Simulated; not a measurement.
# Pulling apart: C4, between Cu (111) faces with pyramids, part 3 of 5

When does the contact break, and what does it conduct before?

DFT PBE, plane waves, PAW; relaxation of a junction, electrodes held but for their tips (the session's first sound run).

So far, conductance of the junction (G₀): step 3 (the open system, displacement 0 Å) 0.0853.

## (5) Transmission, displacement 0.4 Å

This step: DFT PBE, plane waves, PAW; transmission of a junction between electrodes.

The transmission is computed for this geometry in the same way.

input.yaml reads:

```yaml
crystal:
  lattice:
    - [7.7003928471, 0.0, 0.0]
    - [3.8501964236, 6.6687358247, 0.0]
    - [0.0, 0.0, 26.7506238876]
  atoms:
    - { symbol: Cu, position: [0.722222222, 0.722222222, 0.0] }
    - { symbol: Cu, position: [0.722222222, 0.055555556, 0.0] }
    - { symbol: Cu, position: [0.722222222, 0.388888889, 0.0] }
    - { symbol: Cu, position: [0.055555556, 0.722222222, 0.0] }
    - { symbol: Cu, position: [0.0555555557, 0.0555555557, 0.0] }
    - { symbol: Cu, position: [0.0555555557, 0.3888888887, 0.0] }
    - { symbol: Cu, position: [0.388888889, 0.722222222, 0.0] }
    - { symbol: Cu, position: [0.3888888887, 0.0555555557, 0.0] }
    - { symbol: Cu, position: [0.388888889, 0.388888889, 0.0] }
    - { symbol: Cu, position: [0.8333333333, 0.8333333333, 0.078345144] }
    - { symbol: Cu, position: [0.833333333, 0.166666667, 0.078345144] }
    - { symbol: Cu, position: [0.833333333, 0.5, 0.078345144] }
    - { symbol: Cu, position: [0.166666667, 0.833333333, 0.078345144] }
    - { symbol: Cu, position: [0.1666666667, 0.1666666667, 0.078345144] }
    - { symbol: Cu, position: [0.166666667, 0.5, 0.078345144] }
    - { symbol: Cu, position: [0.5, 0.833333333, 0.078345144] }
    - { symbol: Cu, position: [0.5, 0.166666667, 0.078345144] }
    - { symbol: Cu, position: [0.5, 0.5, 0.078345144] }
    - { symbol: Cu, position: [0.9444444443, 0.9444444443, 0.156690288] }
    - { symbol: Cu, position: [0.944444444, 0.277777778, 0.156690288] }
    - { symbol: Cu, position: [0.9444444443, 0.6111111113, 0.156690288] }
    - { symbol: Cu, position: [0.277777778, 0.944444444, 0.156690288] }
    - { symbol: Cu, position: [0.277777778, 0.277777778, 0.156690288] }
    - { symbol: Cu, position: [0.277777778, 0.611111111, 0.156690288] }
    - { symbol: Cu, position: [0.6111111113, 0.9444444443, 0.156690288] }
    - { symbol: Cu, position: [0.611111111, 0.277777778, 0.156690288] }
    - { symbol: Cu, position: [0.611111111, 0.611111111, 0.156690288] }
    - { symbol: Cu, position: [0.3944252274, 0.3944252274, 0.2333412395] }
    - { symbol: Cu, position: [0.7111495453, 0.3944252274, 0.2333412395] }
    - { symbol: Cu, position: [0.3944252274, 0.7111495453, 0.2333412395] }
    - { symbol: Cu, position: [0.5, 0.5, 0.3172455442] }
    - { symbol: C, position: [0.5, 0.5, 0.388140885] }
    - { symbol: C, position: [0.5, 0.5, 0.4353351973] }
    - { symbol: C, position: [0.5, 0.5, 0.4863196588] }
    - { symbol: C, position: [0.5, 0.5, 0.5335139711] }
    - { symbol: Cu, position: [0.5, 0.5, 0.6044093119] }
    - { symbol: Cu, position: [0.6055747726, 0.6055747726, 0.6883136166] }
    - { symbol: Cu, position: [0.2888504547, 0.6055747726, 0.6883136166] }
    - { symbol: Cu, position: [0.6055747726, 0.2888504547, 0.6883136166] }
    - { symbol: Cu, position: [0.388888889, 0.388888889, 0.764964568] }
    - { symbol: Cu, position: [0.388888889, 0.722222222, 0.764964568] }
    - { symbol: Cu, position: [0.3888888887, 0.0555555557, 0.764964568] }
    - { symbol: Cu, position: [0.722222222, 0.388888889, 0.764964568] }
    - { symbol: Cu, position: [0.722222222, 0.722222222, 0.764964568] }
    - { symbol: Cu, position: [0.722222222, 0.055555556, 0.764964568] }
    - { symbol: Cu, position: [0.0555555557, 0.3888888887, 0.764964568] }
    - { symbol: Cu, position: [0.055555556, 0.722222222, 0.764964568] }
    - { symbol: Cu, position: [0.0555555557, 0.0555555557, 0.764964568] }
    - { symbol: Cu, position: [0.5, 0.5, 0.843309712] }
    - { symbol: Cu, position: [0.5, 0.833333333, 0.843309712] }
    - { symbol: Cu, position: [0.5, 0.166666667, 0.843309712] }
    - { symbol: Cu, position: [0.833333333, 0.5, 0.843309712] }
    - { symbol: Cu, position: [0.8333333333, 0.8333333333, 0.843309712] }
    - { symbol: Cu, position: [0.833333333, 0.166666667, 0.843309712] }
    - { symbol: Cu, position: [0.166666667, 0.5, 0.843309712] }
    - { symbol: Cu, position: [0.166666667, 0.833333333, 0.843309712] }
    - { symbol: Cu, position: [0.1666666667, 0.1666666667, 0.843309712] }
    - { symbol: Cu, position: [0.611111111, 0.611111111, 0.921654856] }
    - { symbol: Cu, position: [0.6111111113, 0.9444444443, 0.921654856] }
    - { symbol: Cu, position: [0.611111111, 0.277777778, 0.921654856] }
    - { symbol: Cu, position: [0.9444444443, 0.6111111113, 0.921654856] }
    - { symbol: Cu, position: [0.9444444443, 0.9444444443, 0.921654856] }
    - { symbol: Cu, position: [0.944444444, 0.277777778, 0.921654856] }
    - { symbol: Cu, position: [0.277777778, 0.611111111, 0.921654856] }
    - { symbol: Cu, position: [0.277777778, 0.944444444, 0.921654856] }
    - { symbol: Cu, position: [0.277777778, 0.277777778, 0.921654856] }
kpoints:
  mp_grid: { grid: [4, 4, 1] }
scf:
  occupations: { method: fermi_dirac, width: 0.1 }
hamiltonian:
  xc: pbe
output:
  transmission:
    leads: [[57, 0]]
    e_range: [-0.42, 0.42]
    de: 0.035
    kmesh: [4, 4]
  write_potential: true
  write_density: true
  volumetric_format: npy
```

Command:

```sh
$ dft run input.yaml --threads 16 --pin off --max-ram 61440MiB --backend cuda --events-out ev --progress --plain --runs-dir out --max-vram 78GiB
```

Numbers of over 12 decimals in the logs are rounded to 6 here.

The program printed:

```text
[...]
Crystal: 66 atoms, lattice volume = 1373.695 Å³
Basis set: ecut = 420 eV, 26795 PW (Γ)
Bands: 717, of which v1, the nominal top of the filled ones, is band 597 counted from 1 (596 counted from 0)
Symmetry: 12 space group operations
[...]
k-points: 4 of 16
[...]
SCF iter   1: F=—  HF=-411746.531420 eV  |F-HF|=—  |Δ(HF+E_count)|=         —  Δρ=5.02e-3  dr2=2.35e0  ethr=1.77e-3  ⟨swp⟩=6.0  Hψ=10964  notcnv=0  defer=254
[...]
SCF iter   6: F=—  HF=-411746.242332 eV  |F-HF|=—  |Δ(HF+E_count)|=   5.53e-3  Δρ=6.11e-4  dr2=6.43e-3  ethr=3.14e-5  ⟨swp⟩=2.0  Hψ=2869  notcnv=0  defer=340
[...]
SCF iter  13: F=—  HF=-411746.241978 eV  |F-HF|=—  |Δ(HF+E_count)|=   7.10e-9  Δρ=3.02e-6  dr2=8.01e-7  ethr=3.64e-10  ⟨swp⟩=2.0  Hψ=3913  notcnv=0  defer=341
[...]
SCF iter  15: F=-411746.241978 eV  HF=-411746.241978 eV  |F-HF|=2.63e-8  |Δ(HF+E_count)|=  2.91e-10  Δρ=1.02e-6  dr2=2.94e-8  ethr=8.38e-12  ⟨swp⟩=12.8  Hψ=13019  notcnv=0
SCF 1 converged in 15 iterations: F = -411746.241978 eV  dr2 = 2.94e-8
[...]
transmission: 34 of 136 steps passed
transmission: 47 of 136 steps passed
[...]
transmission: 136 of 136 steps passed
[...]
SCF converged after 15 iterations
[...]
--- Transmission ---
  basis      : 451 plane waves across, 34 finite elements along
  points     : 4, standing for a mesh of 4 x 4
  on the GPU : 4 of these points
[...]
filled         : 18.5 meV over the level at which it is neutral
    channels       : 7.312500e0 a spin
[...]
junction   : crystal 0 to crystal 0, -0.35 to 24.30 Å
    transmission   : 5.725678e-2 a spin
[...]
resistance     : 9.4747e-2 Ω µm² beyond half of each lead's own
```

Run time: 38 s. Hardware: 1 × NVIDIA GB200 with 16 threads of Arm Neoverse V2, shared host; peak memory 4.9 GiB; 3.9 min of CPU time.

Numbers from this step:

* energy at zero smearing: -411745.8014 eV
* transmission at the energy nearest the Fermi level, one spin: 0.05726
* step of the lead's Hamiltonian: 31.7 meV
* conductance of the junction: 0.06929 G₀
* conductance of the bulk lead, a 3×3 cell, mean over the mesh: 7.303 G₀

Table of transmission, one spin by energy, zero at the Fermi level:

energy (eV), transmission, one spin and a bar:
```
   -0.420       0.09 #
   -0.385       0.15 ##
   -0.350       0.30 #####
   -0.315       0.71 ############
   -0.280       1.77 ##############################
   -0.245       1.39 #######################
   -0.210       0.62 ##########
   -0.175       0.33 #####
   -0.140       0.21 ###
   -0.105       0.17 ###
   -0.070       0.13 ##
   -0.035       0.09 #
    0.000       0.06 #
    0.035       0.04 
    0.070       0.04 
    0.105       0.03 
    0.140       0.03 
    0.175       0.03 
    0.210       0.02 
    0.245       0.02 
    0.280       0.02 
    0.315       0.02 
    0.350       0.02 
    0.385       0.02 
    0.420       0.02
```

The conductance is 0.0693 G₀; the transmission at the nearest energy alone would give 0.0573 G₀, so T(E) varies within the thermal window. The conductance is 0.81 times that of the last run that gave one. The lead's Hamiltonian steps by 31.7 meV, which the program calls too much for a lead. The largest term of the program's error estimate is 64 %, from the steps of its leads' Hamiltonians or their offsets.

## (6) Relaxing the junction, displacement 0.8 Å

This step: DFT PBE, plane waves, PAW; relaxation of a junction, electrodes held but for their tips.

The electrodes are moved to a displacement of 0.8 Å, starting from the last relaxed geometry, with the added length put in thirds behind each tip atom and into one gap between the tips; the free atoms then relax.

The cell differs from the one that the last finished run ended in (c 26.751 → 27.151 Å).

input.yaml reads:

```yaml
crystal:
  lattice:
    - [7.7003928471, 0.0, 0.0]
    - [3.8501964236, 6.6687358247, 0.0]
    - [0.0, 0.0, 27.1506238876]
  atoms:
    - { symbol: Cu, position: [0.722222222, 0.722222222, 0.0] }
    - { symbol: Cu, position: [0.722222222, 0.055555556, 0.0] }
    - { symbol: Cu, position: [0.722222222, 0.388888889, 0.0] }
    - { symbol: Cu, position: [0.055555556, 0.722222222, 0.0] }
    - { symbol: Cu, position: [0.055555556, 0.055555556, 0.0] }
    - { symbol: Cu, position: [0.055555556, 0.388888889, 0.0] }
    - { symbol: Cu, position: [0.388888889, 0.722222222, 0.0] }
    - { symbol: Cu, position: [0.388888889, 0.055555556, 0.0] }
    - { symbol: Cu, position: [0.388888889, 0.388888889, 0.0] }
    - { symbol: Cu, position: [0.833333333, 0.833333333, 0.077190914] }
    - { symbol: Cu, position: [0.833333333, 0.166666667, 0.077190914] }
    - { symbol: Cu, position: [0.833333333, 0.5, 0.077190914] }
    - { symbol: Cu, position: [0.166666667, 0.833333333, 0.077190914] }
    - { symbol: Cu, position: [0.166666667, 0.166666667, 0.077190914] }
    - { symbol: Cu, position: [0.166666667, 0.5, 0.077190914] }
    - { symbol: Cu, position: [0.5, 0.833333333, 0.077190914] }
    - { symbol: Cu, position: [0.5, 0.166666667, 0.077190914] }
    - { symbol: Cu, position: [0.5, 0.5, 0.077190914] }
    - { symbol: Cu, position: [0.944444444, 0.944444444, 0.154381829] }
    - { symbol: Cu, position: [0.944444444, 0.277777778, 0.154381829] }
    - { symbol: Cu, position: [0.944444444, 0.611111111, 0.154381829] }
    - { symbol: Cu, position: [0.277777778, 0.944444444, 0.154381829] }
    - { symbol: Cu, position: [0.277777778, 0.277777778, 0.154381829] }
    - { symbol: Cu, position: [0.277777778, 0.611111111, 0.154381829] }
    - { symbol: Cu, position: [0.611111111, 0.944444444, 0.154381829] }
    - { symbol: Cu, position: [0.611111111, 0.277777778, 0.154381829] }
    - { symbol: Cu, position: [0.611111111, 0.611111111, 0.154381829] }
    - { symbol: Cu, position: [0.394425227, 0.394425227, 0.22990351] }
    - { symbol: Cu, position: [0.711149545, 0.394425227, 0.22990351] }
    - { symbol: Cu, position: [0.394425227, 0.711149545, 0.22990351] }
    - { symbol: Cu, position: [0.5, 0.5, 0.31748256] }
    - { symbol: C, position: [0.5, 0.5, 0.387333426] }
    - { symbol: C, position: [0.5, 0.5, 0.433832442] }
    - { symbol: C, position: [0.5, 0.5, 0.488976644] }
    - { symbol: C, position: [0.5, 0.5, 0.53547566] }
    - { symbol: Cu, position: [0.5, 0.5, 0.605326526] }
    - { symbol: Cu, position: [0.605574773, 0.605574773, 0.692905576] }
    - { symbol: Cu, position: [0.288850455, 0.605574773, 0.692905576] }
    - { symbol: Cu, position: [0.605574773, 0.288850455, 0.692905576] }
    - { symbol: Cu, position: [0.388888889, 0.388888889, 0.768427257] }
    - { symbol: Cu, position: [0.388888889, 0.722222222, 0.768427257] }
    - { symbol: Cu, position: [0.388888889, 0.055555556, 0.768427257] }
    - { symbol: Cu, position: [0.722222222, 0.388888889, 0.768427257] }
    - { symbol: Cu, position: [0.722222222, 0.722222222, 0.768427257] }
    - { symbol: Cu, position: [0.722222222, 0.055555556, 0.768427257] }
    - { symbol: Cu, position: [0.055555556, 0.388888889, 0.768427257] }
    - { symbol: Cu, position: [0.055555556, 0.722222222, 0.768427257] }
    - { symbol: Cu, position: [0.055555556, 0.055555556, 0.768427257] }
    - { symbol: Cu, position: [0.5, 0.5, 0.845618172] }
    - { symbol: Cu, position: [0.5, 0.833333333, 0.845618172] }
    - { symbol: Cu, position: [0.5, 0.166666667, 0.845618172] }
    - { symbol: Cu, position: [0.833333333, 0.5, 0.845618172] }
    - { symbol: Cu, position: [0.833333333, 0.833333333, 0.845618172] }
    - { symbol: Cu, position: [0.833333333, 0.166666667, 0.845618172] }
    - { symbol: Cu, position: [0.166666667, 0.5, 0.845618172] }
    - { symbol: Cu, position: [0.166666667, 0.833333333, 0.845618172] }
    - { symbol: Cu, position: [0.166666667, 0.166666667, 0.845618172] }
    - { symbol: Cu, position: [0.611111111, 0.611111111, 0.922809086] }
    - { symbol: Cu, position: [0.611111111, 0.944444444, 0.922809086] }
    - { symbol: Cu, position: [0.611111111, 0.277777778, 0.922809086] }
    - { symbol: Cu, position: [0.944444444, 0.611111111, 0.922809086] }
    - { symbol: Cu, position: [0.944444444, 0.944444444, 0.922809086] }
    - { symbol: Cu, position: [0.944444444, 0.277777778, 0.922809086] }
    - { symbol: Cu, position: [0.277777778, 0.611111111, 0.922809086] }
    - { symbol: Cu, position: [0.277777778, 0.944444444, 0.922809086] }
    - { symbol: Cu, position: [0.277777778, 0.277777778, 0.922809086] }
kpoints:
  mp_grid: { grid: [2, 2, 1] }
scf:
  occupations: { method: fermi_dirac, width: 0.1 }
hamiltonian:
  xc: pbe
relax:
  constraints:
    - { sites: [0, 1, 2, 3, 4, 5, 6, 7, 8, 9, 10, 11, 12, 13, 14, 15, 16, 17, 18, 19, 20, 21, 22, 23, 24, 25, 26, 39, 40, 41, 42, 43, 44, 45, 46, 47, 48, 49, 50, 51, 52, 53, 54, 55, 56, 57, 58, 59, 60, 61, 62, 63, 64, 65] }
  f_tol: 0.05
  max_steps: 45
```

The program printed:

```text
[...]
Crystal: 66 atoms, lattice volume = 1394.236 Å³
Basis set: ecut = 420 eV, 27193 PW (Γ), exchange–correlation on 108×108×384 points (8 copies of the dense FFT grid, shifted against one another)
Bands: 717, of which v1, the nominal top of the filled ones, is band 597 counted from 1 (596 counted from 0)
Symmetry: 12 space group operations
[...]
k-points: 2 of 4
[...]
- { symbol: Cu, position: [0.388889, 0.722222, 0.0] }
    - { symbol: Cu, position: [0.388889, 0.055556, 0.0] }
[...]
- { symbol: C, position: [0.5, 0.5, 0.389596] }
    - { symbol: C, position: [0.5, 0.5, 0.436204] }
    - { symbol: C, position: [0.5, 0.5, 0.486605] }
    - { symbol: C, position: [0.5, 0.5, 0.533213] }
[...]
- { symbol: Cu, position: [0.944444444, 0.277778, 0.922809086] }
    - { symbol: Cu, position: [0.277777778, 0.611111111, 0.922809086] }
    - { symbol: Cu, position: [0.277778, 0.944444444, 0.922809086] }
    - { symbol: Cu, position: [0.277778, 0.277777778, 0.922809086] }
[key lines of the parts left out:]
SCF converged after 9 iterations
```

The job ended after 6.6 s (1 × NVIDIA GB200 with 16 threads; peak memory 1.6 GiB).

The steps of the relaxation:

```csv
step,energy less that of the first step (eV),largest force component (eV/Å)
1,0.0000,3.3923
2,-0.2272,1.9645
3,-0.2704,1.0166
4,-0.2789,0.0542
5,-0.2789,0.0574
6,-0.2792,0.0054
```

Forces are held to the 12 operations that the run works with; a distortion that breaks them can't arise in this run.

The atoms that moved most (Å):

```csv
atom,dx,dy,dz,length
C33,0.000,0.000,0.064,0.064
C34,0.000,0.000,-0.064,0.064
C35,0.000,0.000,-0.061,0.061
C32,0.000,0.000,0.061,0.061
Cu36,0.000,0.000,-0.046,0.046
Cu31,0.000,0.000,0.046,0.046
Cu28,0.005,0.003,0.019,0.020
Cu37,-0.005,-0.003,-0.019,0.020
```

The largest force component on a free atom ends at 0.005 eV/Å, under the limit of 0.05. The apex atoms end 7.72 Å apart, and their nearest bridge atoms lie at 1.91 Å (Cu–C) and 1.91 Å (Cu–C).

[end of part 3 of 5]

[Logs are printed without paths, hosts, clocks, repeated set-up lines and the standing remarks that a program may print on its own settings, such as how far it seeks lower states.]

[Hosts, paths, dates, database ids (printed as entryN), source tags and the programs' standing remarks are cut or masked in the printed files.]
